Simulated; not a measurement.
# Simulated STM of Pt(110)-(1x3)-Ge, hollow site

Aim: Tersoff-Hamann images and vacuum spectra of Pt(110)-(1x3)-Ge, hollow site.

Calculated with an electronic-structure code; plane-wave DFT, LDA, built-in PAW, in the first sound run; inputs show where later runs differ.

### 1. The structure

The cell holds 16 atoms: 15 Pt and 1 Ge. Its edges and angles: a = 11.760 Å, b = 2.772 Å, c = 23.570 Å, α = 90.0°, β = 90.0°, γ = 90.0°. Vacuum lies along c.

### 2. Relaxing the slab

The structure is relaxed first, because levels and dipoles at a surface follow the positions of the outer atoms.

Input file input.yaml:

```yaml
crystal:
  lattice:
    - [11.76, 0.0, 0.0]
    - [0.0, 2.7718585823, 0.0]
    - [0.0, 0.0, 23.5700426489]
  atoms:
    - { symbol: Pt, position: [0.0, 0.0, 0.3606272643] }
    - { symbol: Pt, position: [0.33333333, 0.0, 0.3606272643] }
    - { symbol: Pt, position: [0.66666667, 0.0, 0.3606272643] }
    - { symbol: Pt, position: [0.16666667, 0.5, 0.4194277218] }
    - { symbol: Pt, position: [0.5, 0.5, 0.4194277218] }
    - { symbol: Pt, position: [0.83333333, 0.5, 0.4194277218] }
    - { symbol: Pt, position: [0.0, 0.0, 0.4782281793] }
    - { symbol: Pt, position: [0.33333333, 0.0, 0.4782281793] }
    - { symbol: Pt, position: [0.66666667, 0.0, 0.4782281793] }
    - { symbol: Pt, position: [0.16666667, 0.5, 0.5370286368] }
    - { symbol: Pt, position: [0.5, 0.5, 0.5370286368] }
    - { symbol: Pt, position: [0.83333333, 0.5, 0.5370286368] }
    - { symbol: Pt, position: [0.0, 0.0, 0.5958290943] }
    - { symbol: Pt, position: [0.33333333, 0.0, 0.5958290943] }
    - { symbol: Pt, position: [0.66666667, 0.0, 0.5958290943] }
    - { symbol: Ge, position: [0.1666666667, 0.5, 0.6393727357] }
kpoints:
  mp_grid: { grid: [3, 10, 1] }
hamiltonian:
  xc: lda
scf:
  occupations: { method: fermi_dirac, width: 0.1 }
  convergence: { dr2_threshold: 1.0e-08 }
efield:
  axis: 3
  dipole_correction: true
  ramp_position: 0.97
  ramp_width: 0.06
relax:
  f_tol: 0.015
  max_steps: 90
  constraints: [{ sites: [0, 1, 2, 3, 4, 5] }]
output:
  write_potential: true
  write_density: true
  volumetric_format: npy
```

Run with:

```
> dft run input.yaml --threads 4 --pin off --max-ram 12288MiB --backend cpu --events-out ev --progress --plain --runs-dir out
```

Numbers of over 12 decimals in the logs are rounded to 6 here.

Output:

```text
Engine: dft, aarch64-unknown-linux-gnu
Pseudopotentials: kind: paw
Pseudopotential: Pt, paw, valence charge 18, recommended cutoff 420 eV (normal), Pt.paw
Pseudopotential: Ge, paw, valence charge 14, recommended cutoff 420 eV (normal), Ge.paw
Functional definition: SPW92
  exchange = slater_x
  correlation = pw_c
Crystal: 16 atoms, lattice volume = 768.314 Å³
Basis set: ecut = 420 eV, 15049 PW (Γ)
Bands: 171, of which v1, the nominal top of the filled ones, is band 142 counted from 1 (141 counted from 0)
Symmetry: 4 space group operations
Space group: Pmm2 (ITA 25), of the structure as read, at distance tolerance 9.2e-5 Å
k-points: 12 of 30
Non-local potential: Pt, projectors of the file, l = 0: 3, l = 1: 2, l = 2: 2, l = 3: 1
Non-local potential: Ge, projectors of the file, l = 0: 2, l = 1: 2, l = 2: 3, l = 3: 1
PAW form: soft (Blöchl's): semilocal exchange-correlation on the pseudo side does not see the compensation charge
PAW frozen core: Pt, regenerated for the run's functional, and the local potential with it (the file was generated under x = pbe(κ = 0.804, μ = 0.219515), c = pbe(β = 0.066725))
PAW frozen core: Ge, regenerated for the run's functional, and the local potential with it (the file was generated under x = pbe(κ = 0.804, μ = 0.219515), c = pbe(β = 0.066725))
PAW one-centre angular grid: Pt, 590 points (default); XC on 64 Gauss nodes
PAW one-centre angular grid: Ge, 590 points (default); XC on 64 Gauss nodes
Initial density: superposition of atomic densities (neutral atoms: chi_scale 0, normalization atom), corrected by the library's trained network
Initial wavefunctions: pseudopotential atomic-orbital guess
Functional: x = slater, c = lda
SCF iter   1: F=—  HF=-187882.156666 eV  |F-HF|=—  |Δ(HF+E_count)|=         —  Δρ=7.73e-3  dr2=1.81e0  ethr=1.77e-3  p=0.031 e·Å  D=7.20e-3 V/Å  ΔV_dip=-0.17 eV  dr2_dipole=3.89e-2  V_vac-E_F(+/−)=5.15/5.32 eV  ⟨swp⟩=7.2  Hψ=8514  notcnv=0  defer=112
efield: sawtooth ramp at fractional position 0.9700 (set: `efield.ramp_position`, or a place that a band, a saddle search or an elastic batch's reference lends), width 0.0600; the density the first Hamiltonian is built on has a dipole p = 0.031 e·Å; the dipole correction subtracts the counter field D = 7.20e-3 V/Å, which shifts the + side's vacuum level by -0.17 eV against the − side's; the planar-averaged density in the ramp window peaks in size at 7.3e-6 e/Å³
preconditioner: auto → LDOS  [metal: Δε(μ)=0.009 eV  Ē_g=8.433 eV  σ=0.100 eV  W_gap=0.02  n_scr=126 (ndim 8)  ℏωp=17.2 eV  f_vac=0.619  D(μ)=25.66/eV (n_scr^D=168)  β→1.0]
SCF iter   2: F=—  HF=-187882.090890 eV  |F-HF|=—  |Δ(HF+E_count)|=   6.58e-2  Δρ=4.96e-3  dr2=2.17e-1  ethr=6.36e-4  p=0.042 e·Å  D=9.89e-3 V/Å  ΔV_dip=-0.23 eV  dr2_dipole=6.06e-4  V_vac-E_F(+/−)=5.37/5.61 eV  ⟨swp⟩=2.6  Hψ=3233  notcnv=0  defer=142
SCF iter   3: F=—  HF=-187882.066784 eV  |F-HF|=—  |Δ(HF+E_count)|=   2.41e-2  Δρ=2.23e-3  dr2=1.51e-1  ethr=7.63e-5  p=0.045 e·Å  D=1.05e-2 V/Å  ΔV_dip=-0.25 eV  dr2_dipole=2.02e-3  V_vac-E_F(+/−)=5.30/5.55 eV  ⟨swp⟩=2.1  Hψ=3224  notcnv=0  defer=142
SCF iter   4: F=—  HF=-187882.053361 eV  |F-HF|=—  |Δ(HF+E_count)|=   1.34e-2  Δρ=8.94e-4  dr2=1.04e-2  ethr=5.32e-5  p=0.049 e·Å  D=1.16e-2 V/Å  ΔV_dip=-0.27 eV  dr2_dipole=1.63e-5  V_vac-E_F(+/−)=5.35/5.62 eV  ⟨swp⟩=2.0  Hψ=2704  notcnv=0  defer=142
SCF iter   5: F=—  HF=-187882.052679 eV  |F-HF|=—  |Δ(HF+E_count)|=   6.82e-4  Δρ=3.89e-4  dr2=3.62e-3  ethr=3.66e-6  p=0.051 e·Å  D=1.20e-2 V/Å  ΔV_dip=-0.28 eV  dr2_dipole=1.02e-6  V_vac-E_F(+/−)=5.34/5.63 eV  ⟨swp⟩=2.5  Hψ=3172  notcnv=0  defer=142
SCF iter   6: F=—  HF=-187882.052608 eV  |F-HF|=—  |Δ(HF+E_count)|=   7.13e-5  Δρ=1.73e-4  dr2=5.29e-4  ethr=1.27e-6  p=0.052 e·Å  D=1.22e-2 V/Å  ΔV_dip=-0.29 eV  dr2_dipole=4.47e-6  V_vac-E_F(+/−)=5.35/5.63 eV  ⟨swp⟩=1.2  Hψ=1916  notcnv=0  defer=142
SCF iter   7: F=—  HF=-187882.052627 eV  |F-HF|=—  |Δ(HF+E_count)|=   1.92e-5  Δρ=9.01e-5  dr2=1.43e-4  ethr=1.86e-7  p=0.052 e·Å  D=1.22e-2 V/Å  ΔV_dip=-0.29 eV  dr2_dipole=2.09e-7  V_vac-E_F(+/−)=5.35/5.63 eV  ⟨swp⟩=2.0  Hψ=2732  notcnv=0  defer=142
SCF iter   8: F=—  HF=-187882.052652 eV  |F-HF|=—  |Δ(HF+E_count)|=   2.48e-5  Δρ=3.28e-5  dr2=1.97e-5  ethr=5.04e-8  p=0.052 e·Å  D=1.21e-2 V/Å  ΔV_dip=-0.29 eV  dr2_dipole=5.41e-8  V_vac-E_F(+/−)=5.35/5.63 eV  ⟨swp⟩=2.0  Hψ=2755  notcnv=0  defer=142
SCF iter   9: F=—  HF=-187882.052078 eV  |F-HF|=—  |Δ(HF+E_count)|=   5.74e-4  Δρ=1.24e-5  dr2=4.15e-6  ethr=6.93e-9  p=0.052 e·Å  D=1.21e-2 V/Å  ΔV_dip=-0.29 eV  dr2_dipole=1.38e-7  V_vac-E_F(+/−)=5.35/5.63 eV  ⟨swp⟩=2.0  Hψ=2909  notcnv=0  defer=139
SCF iter  10: F=—  HF=-187882.052079 eV  |F-HF|=—  |Δ(HF+E_count)|=   1.08e-6  Δρ=7.18e-6  dr2=7.92e-7  ethr=1.46e-9  p=0.052 e·Å  D=1.21e-2 V/Å  ΔV_dip=-0.29 eV  dr2_dipole=2.90e-9  V_vac-E_F(+/−)=5.35/5.63 eV  ⟨swp⟩=2.0  Hψ=2859  notcnv=0  defer=139
SCF iter  11: F=—  HF=-187882.052080 eV  |F-HF|=—  |Δ(HF+E_count)|=   3.05e-7  Δρ=3.45e-6  dr2=2.20e-7  ethr=2.79e-10  p=0.052 e·Å  D=1.21e-2 V/Å  ΔV_dip=-0.29 eV  dr2_dipole=1.06e-9  V_vac-E_F(+/−)=5.35/5.63 eV  ⟨swp⟩=2.2  Hψ=2902  notcnv=0  defer=139
SCF iter  12: F=—  HF=-187882.052080 eV  |F-HF|=—  |Δ(HF+E_count)|=   1.48e-7  Δρ=1.61e-6  dr2=4.55e-8  ethr=7.75e-11  p=0.052 e·Å  D=1.21e-2 V/Å  ΔV_dip=-0.29 eV  dr2_dipole=2.94e-9  V_vac-E_F(+/−)=5.35/5.63 eV  ⟨swp⟩=2.3  Hψ=2637  notcnv=0  defer=139
SCF iter  13: F=—  HF=-187882.052080 eV  |F-HF|=—  |Δ(HF+E_count)|=   4.48e-8  Δρ=6.87e-7  dr2=1.16e-8  ethr=3.52e-12  p=0.052 e·Å  D=1.21e-2 V/Å  ΔV_dip=-0.29 eV  dr2_dipole=1.10e-9  V_vac-E_F(+/−)=5.35/5.63 eV  ⟨swp⟩=9.4  Hψ=13725  notcnv=0
SCF iter  14: F=-187882.052080 eV  HF=-187882.052080 eV  |F-HF|=5.82e-11  |Δ(HF+E_count)|=   5.44e-9  Δρ=2.19e-7  dr2=1.13e-9  ethr=3.52e-12  p=0.052 e·Å  D=1.21e-2 V/Å  ΔV_dip=-0.29 eV  dr2_dipole=9.95e-11  V_vac-E_F(+/−)=5.35/5.63 eV  ⟨swp⟩=8.9  Hψ=12312  notcnv=0
SCF 1 converged in 14 iterations: F = -187882.052080 eV  dr2 = 1.13e-9
  greatest PAW one-centre occupation: 1.000 electrons in one spin orbital (limit 2), on the Pt atom at site 7 (counted from 0), in its partial waves of l = 0
relax step   1: F+E_penalty+E_count = -187882.05207974 eV  Δ(F+E_penalty+E_count) = +0.000e0 eV  max|allowed force component| = 1.394e0 eV/Å  Δτ_max = 0.0000 Å  (14 SCF iters, accepted)
Initial density: handed on by an earlier stage of this run
Initial wavefunctions: those handed on with the density
iter 1 solved again at ethr=1.37e-3 eV; its pass at ethr=3.10e-3 eV (dr2=3.88e0 eV) is discarded
[...]
relax step   4: F+E_penalty+E_count = -187882.38026493 eV  Δ(F+E_penalty+E_count) = -3.981e-3 eV  max|allowed force component| = 2.835e-2 eV/Å  Δτ_max = 0.0298 Å  (10 SCF iters, accepted)
SCF iter   1: F=—  HF=-187882.381282 eV  |F-HF|=—  |Δ(HF+E_count)|=         —  Δρ=3.30e-4  dr2=1.02e-3  ethr=1.94e-6  p=0.042 e·Å  D=9.95e-3 V/Å  ΔV_dip=-0.23 eV  dr2_dipole=3.14e-7  V_vac-E_F(+/−)=5.30/5.53 eV  ⟨swp⟩=2.3  Hψ=3593  notcnv=0  defer=138
efield: sawtooth ramp at fractional position 0.9700 (set: `efield.ramp_position`, or a place that a band, a saddle search or an elastic batch's reference lends), width 0.0600; the density the first Hamiltonian is built on has a dipole p = 0.042 e·Å; the dipole correction subtracts the counter field D = 9.95e-3 V/Å, which shifts the + side's vacuum level by -0.23 eV against the − side's; the planar-averaged density in the ramp window peaks in size at 3.1e-6 e/Å³
preconditioner: auto → LDOS  [metal: Δε(μ)=0.008 eV  Ē_g=8.572 eV  σ=0.100 eV  W_gap=0.02  n_scr=126 (ndim 8)  ℏωp=17.2 eV  f_vac=0.622  D(μ)=25.28/eV (n_scr^D=164)  β→1.0]
SCF iter   2: F=—  HF=-187882.381176 eV  |F-HF|=—  |Δ(HF+E_count)|=   1.07e-4  Δρ=1.16e-4  dr2=1.69e-4  ethr=3.58e-7  p=0.043 e·Å  D=1.01e-2 V/Å  ΔV_dip=-0.24 eV  dr2_dipole=3.04e-6  V_vac-E_F(+/−)=5.30/5.53 eV  ⟨swp⟩=2.0  Hψ=3292  notcnv=0  defer=138
SCF iter   3: F=—  HF=-187882.381169 eV  |F-HF|=—  |Δ(HF+E_count)|=   6.28e-6  Δρ=6.88e-5  dr2=8.58e-5  ethr=5.95e-8  p=0.042 e·Å  D=9.96e-3 V/Å  ΔV_dip=-0.23 eV  dr2_dipole=1.18e-6  V_vac-E_F(+/−)=5.30/5.53 eV  ⟨swp⟩=2.1  Hψ=2982  notcnv=0  defer=138
SCF iter   4: F=—  HF=-187882.381154 eV  |F-HF|=—  |Δ(HF+E_count)|=   1.54e-5  Δρ=2.74e-5  dr2=1.08e-5  ethr=3.02e-8  p=0.042 e·Å  D=9.98e-3 V/Å  ΔV_dip=-0.24 eV  dr2_dipole=6.74e-7  V_vac-E_F(+/−)=5.30/5.53 eV  ⟨swp⟩=2.0  Hψ=2836  notcnv=0  defer=138
SCF iter   5: F=—  HF=-187882.380613 eV  |F-HF|=—  |Δ(HF+E_count)|=   5.41e-4  Δρ=1.03e-5  dr2=2.23e-6  ethr=3.82e-9  p=0.042 e·Å  D=9.99e-3 V/Å  ΔV_dip=-0.24 eV  dr2_dipole=1.19e-7  V_vac-E_F(+/−)=5.30/5.53 eV  ⟨swp⟩=2.0  Hψ=2891  notcnv=0  defer=138
SCF iter   6: F=—  HF=-187882.380614 eV  |F-HF|=—  |Δ(HF+E_count)|=   1.60e-6  Δρ=4.23e-6  dr2=4.54e-7  ethr=7.84e-10  p=0.042 e·Å  D=9.99e-3 V/Å  ΔV_dip=-0.24 eV  dr2_dipole=2.60e-8  V_vac-E_F(+/−)=5.30/5.53 eV  ⟨swp⟩=2.1  Hψ=3101  notcnv=0  defer=138
SCF iter   7: F=—  HF=-187882.380615 eV  |F-HF|=—  |Δ(HF+E_count)|=   3.17e-7  Δρ=1.85e-6  dr2=8.79e-8  ethr=1.60e-10  p=0.042 e·Å  D=9.99e-3 V/Å  ΔV_dip=-0.24 eV  dr2_dipole=6.08e-9  V_vac-E_F(+/−)=5.30/5.53 eV  ⟨swp⟩=2.2  Hψ=2685  notcnv=0  defer=138
SCF iter   8: F=-187882.380615 eV  HF=-187882.380615 eV  |F-HF|=6.93e-9  |Δ(HF+E_count)|=   4.09e-8  Δρ=7.02e-7  dr2=9.04e-9  ethr=3.52e-12  p=0.042 e·Å  D=9.99e-3 V/Å  ΔV_dip=-0.24 eV  dr2_dipole=3.51e-10  V_vac-E_F(+/−)=5.30/5.53 eV  ⟨swp⟩=8.5  Hψ=14607  notcnv=0
SCF 5 converged in 8 iterations: F = -187882.380615 eV  dr2 = 9.04e-9
relax step   5: F+E_penalty+E_count = -187882.38061469 eV  Δ(F+E_penalty+E_count) = -3.498e-4 eV  max|allowed force component| = 1.300e-2 eV/Å  Δτ_max = 0.0054 Å  (8 SCF iters, accepted)
NSCF: frozen V_eff on 12 k-points
the band table was solved once a step of the walk had ended and its energy, with any forces and stress, was formed, with the checks that follow a solve (9504 applications of the Hamiltonian). They found nothing against the state; the energy, forces and stress were not computed again (output.eigenvalues in the input reference)
WARN: The output density's exchange-correlation potential varies sharply where the density is thin. Do not read a vacuum level from v_tot or v_xc, or from such a field of the output density. On a cell that repeats whose density bears no net charge and no dipole along the vacuum's axis use v_es (v_loc + v_h of the components); under efield.dipole_correction with no amplitude use v_es + v_field, which holds any externa [...]
SCF converged after 8 iterations
Free energy (F): -187882.380615 eV
Harris-Foulkes:  -187882.380615 eV  (|F-HF|=6.93e-9)
Internal energy: -187881.562837 eV  (E = F + TS)
E sigma→0 (E₀):  -187881.971726 eV
Entropy (-TS):   -0.817777 eV (-51.111 meV/atom)
Fermi energy:    3.300802 eV
Dipole field:    D = 0.010007 V/Å  (p = 0.042488 e·Å, saw-weighted, corrected)
Work function:   Φ+ = 5.2982 eV   Φ− = 5.5341 eV
Levels:          The Fermi level and band energies are counted from a zero that moves with the ramp; work functions are not
--- Per-component energies (eV) ---
  E_band       = -7497.244177
  E_kinetic    = 9679.057772
  E_local      = -449183.068744  (includes V_loc(G=0)·N_el)
  E_nonlocal   = 3531.641269
  E_hartree    = 218903.210080
  E_xc         = -3968.938348
  E_vxc        = -4590.357842  (∫ρ·V_xc dr)
  E_paw        = -139607.559051  (= ΣΔE_a)
  E_vpaw       = -4741.931879  (= ΣTr[D̂ρ^β])
  E_aug_tail   = 0.002858  (compensation charges beyond the density's cutoff)
  E_efield     = 0.000213  (sawtooth field / dipole correction)
  E_vefield    = 0.994997  (∫n·V_field dr)
  E_ewald      = 172755.224746
  E_core_change = 8.866368  (= ΣΔE_core)
  E_smearing   = -0.817777  (= −TS)
  E_closure    = -0.000000  (closes the sum)
  Σ components = -187882.380615   (vs F -187882.380615, Δ=0.00e0)
--- Forces (eV/Å), atoms counted from 1 ---
  atom   1  Pt    -0.04131095     0.00000000     1.21339898
  atom   2  Pt     0.04131095     0.00000000     1.21339898
  atom   3  Pt     0.00000000     0.00000000     1.22936319
  atom   4  Pt     0.00000000     0.00000000    -1.66546657
  atom   5  Pt    -0.23894972     0.00000000    -1.00109885
  atom   6  Pt     0.23894972     0.00000000    -1.00109885
  atom   7  Pt     0.00631807     0.00000000     0.00629819
  atom   8  Pt    -0.00631807     0.00000000     0.00629819
  atom   9  Pt     0.00000000     0.00000000     0.01300286
  atom  10  Pt     0.00000000     0.00000000     0.00392290
  atom  11  Pt    -0.00392351     0.00000000    -0.00360043
  atom  12  Pt     0.00392351     0.00000000    -0.00360043
  atom  13  Pt     0.00894894     0.00000000     0.00106324
  atom  14  Pt    -0.00894894     0.00000000     0.00106324
  atom  15  Pt     0.00000000     0.00000000    -0.00857456
  atom  16  Ge     0.00000000     0.00000000    -0.00455977
  max |Σ_I F_I| component: 1.90e-4 eV/Å
--- Band table (eV; the first three rows and the last of 12) ---
  k-point 0: bands = [... 138 lower, 2.9165, 2.9555, 2.9765, 3.1059, 3.1536, 3.2180, 3.2451, 3.3145, ... 25 higher]
  k-point 1: bands = [... 138 lower, 2.8403, 2.9133, 2.9588, 2.9690, 3.1488, 3.1618, 3.2768, 3.2786, ... 25 higher]
  k-point 2: bands = [... 138 lower, 2.7595, 2.7931, 2.9454, 2.9940, 3.1612, 3.2358, 3.4572, 3.5686, ... 25 higher]
  k-point 11: bands = [... 138 lower, 3.5058, 3.5462, 3.6323, 3.9062, 4.1449, 5.1285, 5.1491, 5.2768, ... 25 higher]
--- Relaxed structure (5 steps of the walk, 5 accepted, 0 SCFs on fresh bases) ---
  F+E_penalty+E_count = -187882.38061469 eV   max|allowed force component| = 1.300e-2 eV/Å
  atoms:
    - { symbol: Pt, position: [1.6666666657894067e-9, 0.0, 0.360627] }
    - { symbol: Pt, position: [0.333333, 0.0, 0.360627] }
    - { symbol: Pt, position: [0.666667, 0.0, 0.360627] }
    - { symbol: Pt, position: [0.166667, 0.500000, 0.4194277218] }
    - { symbol: Pt, position: [0.500000, 0.500000, 0.4194277218] }
    - { symbol: Pt, position: [0.833333, 0.500000, 0.4194277218] }
    - { symbol: Pt, position: [-0.00300696, 0.0, 0.476962] }
    - { symbol: Pt, position: [0.336340, 0.0, 0.476962] }
    - { symbol: Pt, position: [0.666667, 0.0, 0.474293] }
    - { symbol: Pt, position: [0.166667, 0.500000, 0.532533] }
    - { symbol: Pt, position: [0.495395, 0.500000, 0.541170] }
    - { symbol: Pt, position: [0.837939, 0.500000, 0.541170] }
    - { symbol: Pt, position: [0.00622263, 0.0, 0.594587] }
    - { symbol: Pt, position: [0.327111, 0.0, 0.594587] }
    - { symbol: Pt, position: [0.666667, 0.0, 0.584638] }
    - { symbol: Ge, position: [0.166667, 0.500000, 0.639709] }
```

Run time: 5.1 min. Hardware: 4 threads of Arm Neoverse V1, shared host; peak memory 2.9 GiB; 19 min of CPU time.

The steps of the relaxation:

```csv
step,energy less that of the first step (eV),largest force component (eV/Å)
1,0.0000,1.3942
2,-0.2687,0.6955
3,-0.3242,0.1162
4,-0.3282,0.0284
5,-0.3285,0.0130
```

The run keeps the 4 symmetry operations that it works with, so distortions that break them were not tested.

The atoms that moved most (Å):

```csv
atom,dx,dy,dz,length
Pt15,0.000,0.000,-0.264,0.264
Pt12,0.054,0.000,0.098,0.112
Pt11,-0.054,0.000,0.098,0.112
Pt10,0.000,0.000,-0.106,0.106
Pt9,0.000,0.000,-0.093,0.093
Pt13,0.073,0.000,-0.029,0.079
Pt14,-0.073,0.000,-0.029,0.079
Pt8,0.035,0.000,-0.030,0.046
```

The relaxed structure:

```cif
data_structure
_symmetry_space_group_name_H-M 'P 1'
_symmetry_Int_Tables_number 1
_cell_length_a 11.7600
_cell_length_b 2.7719
_cell_length_c 23.5700
_cell_angle_alpha 90.000
_cell_angle_beta 90.000
_cell_angle_gamma 90.000
_cell_volume 768.31
loop_
_atom_site_label
_atom_site_type_symbol
_atom_site_fract_x
_atom_site_fract_y
_atom_site_fract_z
_atom_site_occupancy
Pt1 Pt 0.00000 0.00000 0.36063 1
Pt2 Pt 0.33333 0.00000 0.36063 1
Pt3 Pt 0.66667 0.00000 0.36063 1
Pt4 Pt 0.16667 0.50000 0.41943 1
Pt5 Pt 0.50000 0.50000 0.41943 1
Pt6 Pt 0.83333 0.50000 0.41943 1
Pt7 Pt 0.99699 0.00000 0.47696 1
Pt8 Pt 0.33634 0.00000 0.47696 1
Pt9 Pt 0.66667 0.00000 0.47429 1
Pt10 Pt 0.16667 0.50000 0.53253 1
Pt11 Pt 0.49539 0.50000 0.54117 1
Pt12 Pt 0.83794 0.50000 0.54117 1
Pt13 Pt 0.00622 0.00000 0.59459 1
Pt14 Pt 0.32711 0.00000 0.59459 1
Pt15 Pt 0.66667 0.00000 0.58464 1
Ge16 Ge 0.16667 0.50000 0.63971 1
```

This step gave:

```
energy at zero smearing        : -187881.9717 eV
work function, upper face      : 5.298 eV
work function, lower face      : 5.534 eV
dipole along the normal        : 0.04249 e·Å
step between the vacuum levels : -0.2359 eV
```

The relaxation took 5 steps and lowered the energy by 0.33 eV; the largest force on the free atoms ends at 0.013 eV/Å.

The work function of the upper face is 5.30 eV.

(Part 1 of 3 ends here.)

[Logs are printed without paths, hosts, clocks, repeated set-up lines and the standing remarks that a program may print on its own settings, such as how far it seeks lower states.]

[Hosts, paths, dates, database ids (printed as entryN), source tags and the programs' standing remarks are cut or masked in the printed files.]
